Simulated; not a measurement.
Some values are withheld and marked by numbers in brackets.

```
! title: Stack of 2H-WSSe under Sc2C(OH)2 MXene, shifted by two thirds of the diagonal in a perpendicular field
! method: plane-wave DFT, PBE-D3(BJ), built-in PAW (and 2 further levels or steps)
! program: unnamed code
! settings of one run: cutoff 420 eV, 18×18×1 k-mesh, smearing width 0.02585 eV, 2 layers
! cost: 11 runs, 10 min in all on 4 threads of Arm Neoverse V2, shared host (the runs of this entry)
! notes: The program’s warnings: xc potential rough in thin density. There is no gap over 0.03 eV, with or without the field. The main runs have no spin polarisation; a magnetic state could lie lower and would change these results. Spin-orbit coupling is left out, which matters for the bands of elements this heavy. The MXene’s terminations sit over the metal atoms of its far layer; the site over carbon or nitrogen, which some compounds prefer, was not run.
! gap without field: none
! work function, upper face: 1.53 eV
! step between the vacuum levels: [1]
! equivalent conductor thickness, atoms held: 13.7 Å
! equivalent conductor thickness, atoms relaxed: 13.7 Å
CELL_PARAMETERS angstrom
3.25290 0.00000 0.00000
-1.62645 2.81709 0.00000
0.00000 0.00000 30.13131
ATOMIC_POSITIONS crystal
Se 0.33333 0.66667 0.29869
W 0.00000 0.00000 0.35554
S 0.33333 0.66667 0.40619
H 0.00000 0.00000 0.47177
O 0.00000 0.00000 0.50399
Sc 0.33333 0.66667 0.54291
C 0.66667 0.33333 0.58613
Sc 0.00000 0.00000 0.62797
O 0.33333 0.66667 0.66923
H 0.33333 0.66667 0.70131
```

Q: Give the missing entries.

[1] step between the vacuum levels (2H-WSSe under Sc2C(OH)2 MXene, AC): -1.79 eV. The two faces differ: the vacuum level above lies 1.79 eV lower than the one below.

[Logs are printed without paths, hosts, clocks, repeated set-up lines and the standing remarks that a program may print on its own settings, such as how far it seeks lower states.]

[Hosts, paths, dates, database ids (printed as entryN), source tags and the programs' standing remarks are cut or masked in the printed files.]

[Maps of the electrostatic potential energy from the program leave out the sawtooth potential of an applied field or a dipole correction, so their vacuum need not be flat; planar profiles and work functions include it.]
